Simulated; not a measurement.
# The potential step between two gates: 1T-PbBrI under In2Se2, AB

Two oppositely charged gates put a neutral stack in a displacement field D. The voltage between them is D/ε₀ times an electrical distance, shorter than the real one because the stack screens.

Set-up. Plane waves with PAW datasets (the program's set soft_2), PBE-D3(BJ); isolated slab, charged sheets 6 Å from the outer atoms behind model barriers, atoms held. Voltages count from the uncharged case.

```tsv
run	D/ε₀ (V/nm)	step in an electron's potential, upper less lower gate (eV)
run 1	0.000	0.000
run 2	0.543	0.613
run 3	1.086	1.226
run 4	2.171	2.450
run 5	4.343	?
```

Q: Estimate the withheld value from the rows shown.

A least-squares line through the 4 rows shown has slope 1.1285 and intercept 0.0002; no row lies more than 0.001 eV off it. The size of the slope, 1.128 nm, is the electrical distance; the sheets are 2.421 nm apart, and screening reaches beyond the outer atoms. At 4.343 it gives 1.1285 × 4.343 + 0.0002 = 4.901 eV, beyond the rows fitted. Rounding and scatter of the rows alone allow about ±0.003 eV there.

The run itself gives 4.894 eV: a miss of −0.007 eV, or 0.1 % of the value. Screening stays linear to within 1 % over this range.

Caveats: The gates are model sheets, not atoms. Spin-orbit coupling is left out, which changes the bands of elements this heavy.

Wall times in the study that this comes from, which may hold more runs than are used here (PBE-D3(BJ), In2PbSe2IBr, 7 atoms, cutoff 420 eV), all on 4 threads of Arm Neoverse V1, shared host:

| run | k-mesh | runs | wall time |
| --- | --- | --- | --- |
| cell relaxation | 12×12×1 | 1 | 5.4 min |
| SCF, bands and DOS | 24×24×1 | 3 | 3.1 to 3.3 min each |
| SCF and bands | 24×24×1 | 2 | 3.1 to 3.2 min each |

[Logs are printed without paths, hosts, clocks, repeated set-up lines and the standing remarks that a program may print on its own settings, such as how far it seeks lower states.]
